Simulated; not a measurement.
**Resistivity from frozen vibrations: Ru(0001) with 2 thermally displaced layers, 2x2**

Wanted: the phonon-limited resistivity of Ru at 80 K by the Landauer route.

Calculated with an electronic-structure code; plane-wave DFT, PBE, PAW files; ballistic transport by layer matching (Landauer), zero bias; PAW set soft_1.

## 1. Starting point

The cell holds 48 atoms: 48 Ru. Cell: a = 5.412 Å, b = 5.412 Å, c = 25.691 Å, α = 90.0°, β = 90.0°, γ = 120.0°. It derives from Ru. Regions: lead, 40 atoms (40 Ru); scattering region, 8 atoms (8 Ru). The structure is stacked along c, and the current runs across the ab planes.

## 2. With 2 displaced layers

Each atom of 2 layers is moved at random, by amounts drawn from a normal law 0.0259 Å wide in each direction from the Debye model (600 K) at 80 K. The layers about the cell's end stay perfect and serve as the lead. Disorder leaves little or no symmetry, which makes such runs dear. Energies from -0.05 to 0.05 eV in steps of 0.05 eV are too few for the program's thermal sum, so it prints no conductance; for a metal the transmission near the Fermi level serves, at a fraction of the cost.

input.yaml reads:

```yaml
crystal:
  lattice:
    - [5.4116, 0.0, 0.0]
    - [-2.7058, 4.6865830751, 0.0]
    - [0.0, 0.0, 25.6914]
  atoms:
    - { symbol: Ru, position: [0.1666666667, 0.3333333333, 0.0416666667] }
    - { symbol: Ru, position: [0.1666666667, 0.8333333333, 0.0416666667] }
    - { symbol: Ru, position: [0.6666666667, 0.3333333333, 0.0416666667] }
    - { symbol: Ru, position: [0.6666666667, 0.8333333333, 0.0416666667] }
    - { symbol: Ru, position: [0.3333333333, 0.1666666667, 0.125] }
    - { symbol: Ru, position: [0.3333333333, 0.6666666667, 0.125] }
    - { symbol: Ru, position: [0.8333333333, 0.1666666667, 0.125] }
    - { symbol: Ru, position: [0.8333333333, 0.6666666667, 0.125] }
    - { symbol: Ru, position: [0.1666666667, 0.3333333333, 0.2083333333] }
    - { symbol: Ru, position: [0.1666666667, 0.8333333333, 0.2083333333] }
    - { symbol: Ru, position: [0.6666666667, 0.3333333333, 0.2083333333] }
    - { symbol: Ru, position: [0.6666666667, 0.8333333333, 0.2083333333] }
    - { symbol: Ru, position: [0.3333333333, 0.1666666667, 0.2916666667] }
    - { symbol: Ru, position: [0.3333333333, 0.6666666667, 0.2916666667] }
    - { symbol: Ru, position: [0.8333333333, 0.1666666667, 0.2916666667] }
    - { symbol: Ru, position: [0.8333333333, 0.6666666667, 0.2916666667] }
    - { symbol: Ru, position: [0.1666666667, 0.3333333333, 0.375] }
    - { symbol: Ru, position: [0.1666666667, 0.8333333333, 0.375] }
    - { symbol: Ru, position: [0.6666666667, 0.3333333333, 0.375] }
    - { symbol: Ru, position: [0.6666666667, 0.8333333333, 0.375] }
    - { symbol: Ru, position: [0.3335698892, 0.165937087, 0.4589785256] }
    - { symbol: Ru, position: [0.3323558733, 0.6637083088, 0.4586976214] }
    - { symbol: Ru, position: [0.8421853746, 0.1718971401, 0.457624357] }
    - { symbol: Ru, position: [0.8255599547, 0.6632244894, 0.4583749671] }
    - { symbol: Ru, position: [0.1549422866, 0.3321250058, 0.5404114767] }
    - { symbol: Ru, position: [0.1616614618, 0.8303275373, 0.5413480108] }
    - { symbol: Ru, position: [0.6715141842, 0.3390908543, 0.5415371747] }
    - { symbol: Ru, position: [0.6713653772, 0.829659642, 0.5420207946] }
    - { symbol: Ru, position: [0.3333333333, 0.1666666667, 0.625] }
    - { symbol: Ru, position: [0.3333333333, 0.6666666667, 0.625] }
    - { symbol: Ru, position: [0.8333333333, 0.1666666667, 0.625] }
    - { symbol: Ru, position: [0.8333333333, 0.6666666667, 0.625] }
    - { symbol: Ru, position: [0.1666666667, 0.3333333333, 0.7083333333] }
    - { symbol: Ru, position: [0.1666666667, 0.8333333333, 0.7083333333] }
    - { symbol: Ru, position: [0.6666666667, 0.3333333333, 0.7083333333] }
    - { symbol: Ru, position: [0.6666666667, 0.8333333333, 0.7083333333] }
    - { symbol: Ru, position: [0.3333333333, 0.1666666667, 0.7916666667] }
    - { symbol: Ru, position: [0.3333333333, 0.6666666667, 0.7916666667] }
    - { symbol: Ru, position: [0.8333333333, 0.1666666667, 0.7916666667] }
    - { symbol: Ru, position: [0.8333333333, 0.6666666667, 0.7916666667] }
    - { symbol: Ru, position: [0.1666666667, 0.3333333333, 0.875] }
    - { symbol: Ru, position: [0.1666666667, 0.8333333333, 0.875] }
    - { symbol: Ru, position: [0.6666666667, 0.3333333333, 0.875] }
    - { symbol: Ru, position: [0.6666666667, 0.8333333333, 0.875] }
    - { symbol: Ru, position: [0.3333333333, 0.1666666667, 0.9583333333] }
    - { symbol: Ru, position: [0.3333333333, 0.6666666667, 0.9583333333] }
    - { symbol: Ru, position: [0.8333333333, 0.1666666667, 0.9583333333] }
    - { symbol: Ru, position: [0.8333333333, 0.6666666667, 0.9583333333] }
kpoints:
  mp_grid: { grid: [5, 5, 1] }
hamiltonian:
  xc: pbe
  pseudopotentials: { kind: paw, paw: { folder: soft_1 } }
scf:
  occupations: { method: fermi_dirac, width: 0.1 }
output:
  transmission:
    leads: [[0, 8]]
    kmesh: [10, 10]
    e_range: [-0.05, 0.05]
    de: 0.05
  write_potential: true
  write_density: true
  volumetric_format: npy
  elf: true
```

Launch:

```sh
$ dft run input.yaml --threads 4 --pin off --max-ram 15360MiB --backend cpu --events-out ev --progress --plain --runs-dir out
```

Numbers of over 12 decimals in the logs are rounded to 6 here.

What it wrote:

```text
Engine: dft, aarch64-unknown-linux-gnu
Pseudopotentials: kind: paw
Pseudopotential: Ru, paw, valence charge 16, recommended cutoff 420 eV (normal), soft_1/Ru.paw
Functional definition: PBE
  parameter kappa = 0.804
  parameter beta = 0.066725
  exchange = pbe_x(kappa = kappa, mu = beta*pi^2/3)
  correlation = pbe_c(beta = beta)
Crystal: 48 atoms, lattice volume = 651.583 Å³
Basis set: ecut = 420 eV, 12691 PW (Γ)
Bands: 461, of which v1, the nominal top of the filled ones, is band 384 counted from 1 (383 counted from 0)
Symmetry: 1 space group operations
Space group: P1 (ITA 1), of the structure as read, at distance tolerance 8.7e-5 Å
k-points: 13 of 25 (time reversal used)
Non-local potential: Ru, projectors of the file, l = 0: 3, l = 1: 2, l = 2: 2, l = 3: 1
PAW form: soft (Blöchl's): semilocal exchange-correlation on the pseudo side does not see the compensation charge
PAW one-centre angular grid: Ru, 590 points (default); XC on 64 Gauss nodes
Initial density: superposition of atomic densities (chi_scale 0.1, normalization cell)
Initial wavefunctions: pseudopotential atomic-orbital guess
Functional: x = pbe(κ = 0.804, μ = 0.219515), c = pbe(β = 0.066725)
SCF iter   1: F=—  HF=-282208.995134 eV  |F-HF|=—  |Δ(HF+E_count)|=         —  Δρ=1.22e-1  dr2=9.33e1  ethr=3.10e-3  ⟨swp⟩=5.0  Hψ=19173  notcnv=0  defer=4
preconditioner: auto → Kerker (q_TF=auto, 2.804 Å⁻¹)  [metal: Δε(μ)=0.072 eV  Ē_g=5.263 eV  σ=0.100 eV  W_gap=0.18  n_scr=268 (ndim 8)  ℏωp=28.5 eV  f_vac=0.000  D(μ)=40.36/eV (n_scr^D=392)]
SCF iter   2: F=—  HF=-282185.535775 eV  |F-HF|=—  |Δ(HF+E_count)|=    2.35e1  Δρ=5.91e-2  dr2=2.12e1  ethr=3.10e-3  ⟨swp⟩=2.8  Hψ=12092  notcnv=0  defer=55
SCF iter   3: F=—  HF=-282179.201364 eV  |F-HF|=—  |Δ(HF+E_count)|=    6.33e0  Δρ=9.53e-3  dr2=2.65e-1  ethr=2.76e-3  ⟨swp⟩=2.0  Hψ=9312  notcnv=0  defer=55
SCF iter   4: F=—  HF=-282179.252369 eV  |F-HF|=—  |Δ(HF+E_count)|=   5.10e-2  Δρ=1.07e-3  dr2=4.50e-3  ethr=3.45e-5  ⟨swp⟩=2.1  Hψ=11255  notcnv=0  defer=55
SCF iter   5: F=—  HF=-282179.253190 eV  |F-HF|=—  |Δ(HF+E_count)|=   8.21e-4  Δρ=2.21e-4  dr2=1.80e-4  ethr=5.85e-7  ⟨swp⟩=3.0  Hψ=13336  notcnv=0  defer=55
SCF iter   6: F=—  HF=-282179.253178 eV  |F-HF|=—  |Δ(HF+E_count)|=   1.16e-5  Δρ=4.84e-5  dr2=1.11e-5  ethr=2.34e-8  ⟨swp⟩=2.5  Hψ=10098  notcnv=0  defer=55
SCF iter   7: F=—  HF=-282179.254509 eV  |F-HF|=—  |Δ(HF+E_count)|=   1.33e-3  Δρ=1.09e-5  dr2=6.79e-7  ethr=1.45e-9  ⟨swp⟩=2.0  Hψ=8431  notcnv=0  defer=55
SCF iter   8: F=-282179.254508 eV  HF=-282179.254508 eV  |F-HF|=1.14e-8  |Δ(HF+E_count)|=   1.09e-7  Δρ=1.63e-6  dr2=1.94e-8  ethr=1.30e-11  ⟨swp⟩=8.3  Hψ=13966  notcnv=0
SCF 1 converged in 8 iterations: F = -282179.254508 eV  dr2 = 1.94e-8
  greatest PAW one-centre occupation: 1.000 electrons in one spin orbital (limit 2), on the Ru atom at site 24 (counted from 0), in its partial waves of l = 0
transmission: 251 of 2496 steps passed
transmission: 500 of 2496 steps passed
[...]
transmission: 2496 of 2496 steps passed
SCF converged after 8 iterations
Free energy (F): -282179.254508 eV
Harris-Foulkes:  -282179.254508 eV  (|F-HF|=1.14e-8)
Internal energy: -282177.727125 eV  (E = F + TS)
E sigma→0 (E₀):  -282178.490817 eV
Entropy (-TS):   -1.527383 eV (-31.820 meV/atom)
Fermi energy:    23.336359 eV
--- Per-component energies (eV) ---
  E_band       = -2694.684590
  E_kinetic    = 22101.254960
  E_local      = -60958.521936  (includes V_loc(G=0)·N_el)
  E_nonlocal   = 19798.341118
  E_hartree    = 20211.213402
  E_xc         = -8167.859506
  E_vxc        = -10329.883635  (∫ρ·V_xc dr)
  E_paw        = -168071.604068  (= ΣΔE_a)
  E_vpaw       = -13728.336160  (= ΣTr[D̂ρ^β])
  E_aug_tail   = 0.030025  (compensation charges beyond the density's cutoff)
  E_ewald      = -107090.581121
  E_smearing   = -1.527383  (= −TS)
  E_closure    = -0.000000  (closes the sum)
  Σ components = -282179.254508   (vs F -282179.254508, Δ=0.00e0)
--- Band table (eV; the first three rows and the last of 13) ---
  k-point 0: bands = [... 380 lower, 23.8805, 23.8822, 24.3652, 24.3678, 24.3693, 24.3734, 24.4940, 24.5161, ... 73 higher]
  k-point 1: bands = [... 380 lower, 23.4776, 23.4967, 23.5034, 23.8289, 23.8366, 24.0224, 24.0262, 24.1141, ... 73 higher]
  k-point 2: bands = [... 380 lower, 22.9602, 23.0103, 23.0183, 23.0978, 23.1756, 23.1817, 23.3649, 23.3707, ... 73 higher]
  k-point 12: bands = [... 380 lower, 23.0912, 23.1187, 23.1313, 23.3182, 23.3279, 23.3677, 23.3731, 23.3754, ... 73 higher]
--- Transmission ---
  basis      : 223 plane waves across, 48 finite elements along
  points     : 52, standing for a mesh of 10 x 10
  energies   : 3 from -0.050000 to 0.050000 eV about the Fermi level, 0.050000 eV apart; the leads are filled to 0.000000 eV, and channels, transmission and decay are at 0.000000 eV
  crystal 0  : Ru8, at the sites [0, 8], period 4.2819 Å, over 21.41 Å; its Hamiltonian steps by up to 0.7 meV
    offset         : up to 0.0000 Å between an atom of the period and one for which it stands
    channels       : 5.160000e0 a spin
    conductance    : none, the energies end too early or step too widely for 300 K: set another output.transmission.e_range or a lower de, or, where they end at an eighth of basis.ecutwfc, a higher one
  junction   : crystal 0 to crystal 0, 0.70 to 22.11 Å
    transmission   : 5.080167e0 a spin
    conductance    : none, the energies end too early or step too widely for 300 K: set another output.transmission.e_range or a lower de, or, where they end at an eighth of basis.ecutwfc, a higher one
```

Wall time 8.5 min (4 threads of Arm Neoverse V2, shared host); peak memory 6.5 GiB.

Reading the cycles: dr2 is the Hartree energy of the density residual (eV), the measure of convergence; HF is the Harris–Foulkes estimate of the energy, which meets the free energy F at convergence.

This step gave:

| Item | Value |
| --- | --- |
| free energy | -282179.2545 eV |
| energy at zero smearing | -282178.4908 eV |
| Fermi energy | 23.34 eV |
| cell area | 25.36 Å² |
| transmission per spin nearest the Fermi level | 5.080 |
| open channels per spin nearest the Fermi level | 5.16 |
| step of the lead's potential | 0.7 meV |

Per spin. Table of transmission, zone mean by energy, zero at the Fermi level:

| energy (eV) | transmission, zone mean |
| --- | --- |
| -0.0500 | 5.10 |
| 0.0000 | 5.08 |
| 0.0500 | 5.48 |

Per spin. The open channels, zone mean, lead by energy, zero at the Fermi level:

```
energy (eV)  open channels, zone mean, lead
    -0.0500                            5.16
     0.0000                            5.16
     0.0500                            5.64
```

Transmission over k1 and k2. At 0.0000 eV from the Fermi level.

Values, 10 rows by 10 columns:
```
 4.0  3.9  4.9  4.7  4.9  3.9  4.0  3.0  2.0  2.9
 3.0  4.8  5.0  5.0  5.0  5.0  4.9  3.0  2.0  2.0
 3.0  4.7  5.0  6.9  8.9  6.9  5.0  4.8  3.0  2.7
 3.9  4.8  5.0  8.9 11.9 11.9  8.9  5.0  4.9  3.9
 5.9  3.9  5.0  6.9 11.9 11.9 11.9  6.9  5.0  3.9
 3.9  3.9  4.9  5.0  8.9 11.9 11.9  8.9  5.0  4.8
 3.0  2.7  3.0  4.8  5.0  6.9  8.9  6.9  5.0  4.7
 3.0  2.0  2.0  3.0  4.9  5.0  5.0  5.0  5.0  4.8
 4.0  2.9  2.0  3.0  4.0  3.9  4.9  4.7  4.9  3.9
 5.8  4.0  3.0  3.0  3.9  5.7  3.9  3.0  3.0  4.0
```
Columns: k1 (b1) from -0.5 to 0.4; rows upwards: k2 (b2) from -0.5 to 0.4.

Open channels over k1 and k2. At 0.0000 eV from the Fermi level.

Ten even steps from '_' (2.0) to '@' (12.0):
```
::::------::::..__..
..------------..____
..----++##++----....
::----##@@@@##----::
==::--++@@@@@@++--::
::::----##@@@@##----
......----++##++----
..____..------------
::..__..::::------::
==::....::==::....::
```
Columns: k1 (b1) from -0.5 to 0.4; rows upwards: k2 (b2) from -0.5 to 0.4.

ELF in the ca plane at fractional y = 0.166, with atoms of Ru within 0.2 Å of it. It is the smooth field of the valence electrons, not physical close to the nuclei.

Ten even steps from '0' (0.23) to '9' (0.60), each cell a mean:
```
00011168741100011279731101011378721100011378
21120398971221120598960211120698950211211798
21120498981121120598960221220698950211211798
10011279851110011279831100011489821100111489
13311112201013201012101023201012101023101022
25410111111035400111110035300111110045301111
13300101101023201011101023201012111024201012
00011168741100011268731100011378721100011378
21120398971121120598970221120698950211211798
21120498981121120598970221220698950211211798
10011279851210011279841100021389821100111489
13311112201023201012201023101012101023101022
25410111111035400111120045300111110045301111
13300111101023201012101034201012111024201012
```
Columns run along c (16.0 Å, from fractional 0.19 to 0.81 of the cell), rows up along a (5.4 Å). Atoms in or near the plane, at fractional coordinates: Ru at (0.29, 0.33), Ru at (0.29, 0.83), Ru at (0.46, 0.33), Ru at (0.46, 0.84), Ru at (0.62, 0.33), Ru at (0.62, 0.83), Ru at (0.79, 0.33), Ru at (0.79, 0.83).

Valence density in the ca plane at fractional y = 0.166, with atoms of Ru within 0.2 Å of it. It is the smooth field of the valence electrons, not physical close to the nuclei.

Ten even steps from '0' (0 e/Å³) to '9' (11 e/Å³), each cell a mean:
```
00000013310000000024300000000023200000000123
00000159730000000269720000000279610000000379
00000159830000000269720000000279610000000389
00000024310000000024200000000134300000000134
00000000000000000000000000000000000000000000
01100000000001100000000001000000000011000000
00000000000000000000000000000000000000000000
00000013310000000023200000000023200000000123
00000159730000000169720000000279610000000379
00000159830000000169720000000279610000000389
00000024310000000024310000000134300000000134
00000000000000000000000000000000000000000000
01100000000001100000000011000000000011000000
00000000000000000000000001000000000000000000
```
Columns run along c (16.0 Å, from fractional 0.19 to 0.81 of the cell), rows up along a (5.4 Å). Atoms in or near the plane, at fractional coordinates: Ru at (0.29, 0.33), Ru at (0.29, 0.83), Ru at (0.46, 0.33), Ru at (0.46, 0.84), Ru at (0.62, 0.33), Ru at (0.62, 0.83), Ru at (0.79, 0.33), Ru at (0.79, 0.83).

Electrostatic potential energy in the ca plane at fractional y = 0.166, with atoms of Ru within 0.2 Å of it. With pseudopotentials it is smooth inside the atoms' cores, unlike the true potential.

Values in eV, 8 rows by 16 columns, each cell a mean:
```
 20  20 -34 -10  21  21 -17 -32  20  19   6 -43  14  20  18 -39
 23  19 -50 -22  23  22 -27 -44  21  23  -1 -62   9  22  16 -56
  7  18   4  13  12  13  13   8  18  10  18   1  20   7  19   2
  1  17  18  21   8   9  20  18  17   4  22  17  21  -1  19  17
 20  20 -34 -10  21  21 -13 -32  20  21   6 -43  14  20  18 -39
 23  19 -50 -22  23  23 -25 -48  20  23  -1 -62   9  22  16 -56
  7  18   4  13  12  13  13   5  18  10  19   1  20   7  19   2
  1  17  18  21   8   9  19  17  14   0  21  17  21  -1  19  17
```
Columns run along c (16.0 Å, from fractional 0.19 to 0.81 of the cell; values clipped at the 3rd and 97th percentile), rows up along a (5.4 Å). Atoms in or near the plane, at fractional coordinates: Ru at (0.29, 0.33), Ru at (0.29, 0.83), Ru at (0.46, 0.33), Ru at (0.46, 0.84), Ru at (0.62, 0.33), Ru at (0.62, 0.83), Ru at (0.79, 0.33), Ru at (0.79, 0.83).

Over the solved energies the transmission per spin lies between 5.08 and 5.48, out of 5.32 channels of the lead on average (up to 5.64).

(Continued in part 2 of 2.)

[Logs are printed without paths, hosts, clocks, repeated set-up lines and the standing remarks that a program may print on its own settings, such as how far it seeks lower states.]

[Hosts, paths, dates, database ids (printed as entryN), source tags and the programs' standing remarks are cut or masked in the printed files.]
